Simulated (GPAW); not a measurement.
## Pd chain with one Al atom in line: current against bias, fitted and tested on a withheld row

System: Pd chain with one Al atom in line, 16 Pd and 1 Al in the cell. Cell as run: a = 9.000, b = 9.000, c = 42.294 Å, angles 90.0, 90.0, 90.0°, 17 atoms. From the study “Geometry or basis: what sets the conductance of a Pd chain with one Al atom in line”.

Method: GPAW LCAO, PAW setups; relaxation of the junction within the symmetry of its start, lead ends held; GPAW LCAO, PAW setups; Landauer transmission from Green's functions with principal layers (ASE), zero bias (GPAW 26.7.0). Settings shared by all rows: DZP basis, PBE, grid spacing 0.2 Å, smearing width 0.1 eV, energies (-2, 2, 0.025) eV, broadening 0.0001 eV, 1×1×2 SCF mesh, 9 k-points along the leads, period 12.5 Å, temperature 300 K. The leads kept an estimated spacing and the cell its length, so the junction may be under some tension or compression. The geometry comes from the orbital basis, which tends to overbind, and kept the symmetry of the start, so a structure of lower symmetry may lie lower. The run had no spin polarisation, so a magnetic state, which chains and small molecules with open shells often have, wasn't tested. The currents use the zero-bias T(E) throughout, which holds only while the bias is small against the distance to the nearest feature.

Current through one cell, from the zero-bias transmission. not self-consistent under bias; the bias window is split evenly.

The table, with one value held back:

```csv
bias (V),current (μA)
0.1,8.3
0.2,16.5
0.5,39.2
1,67.7
1.5,?
2,124.3
```

**Question.** Choose a law, fit it, and give the withheld current (bias = 1.5 V).

**Law.** With a transmission fixed at zero bias and a window split evenly, the current is odd in the bias: the first term is the conductance and the next ones follow the change of the transmission across the window. In symbols, I = c1 V + c3 V³ + c5 V⁵, with current in μA.

**Fit.** Least squares on 5 rows gives c1 = 82.917, c3 = -18.567 and c5 = 3.3437.

```csv
bias (V),computed,fit,computed − fit
0.1,8.3,8.27,0.03
0.2,16.5,16.44,0.06
0.5,39.2,39.24,-0.04
1,67.7,67.69,0.01
2,124.3,124.30,0.00
```

In this fit the linear term is a conductance of 1.07 G₀ (G₀ = 77.48 μS).

**Prediction.** At bias = 1.5 V the law predicts 87.10 μA. The computed value is 92.9 μA, 5.80 above the prediction (6.7 % of it). The row lies between fitted rows, so this is an interpolation. The miss is 160 times the rms residual of the fit, 0.04.

So the prediction fails: the law follows the fitted rows but not this one.

The run (GPAW, transmission, PBE, LCAO, AlPd16, 17 atoms, k-mesh 1×1×2, basis dzp, transverse mesh 1×1) took 7.2 min on 1 thread of Intel Xeon Platinum 8375C at 2.90GHz (Ice Lake), shared host.

[Logs are printed without paths, hosts, clocks, repeated set-up lines and the standing remarks that a program may print on its own settings, such as how far it seeks lower states.]

[Hosts, paths, dates, database ids (printed as entryN), source tags and the programs' standing remarks are cut or masked in the printed files.]
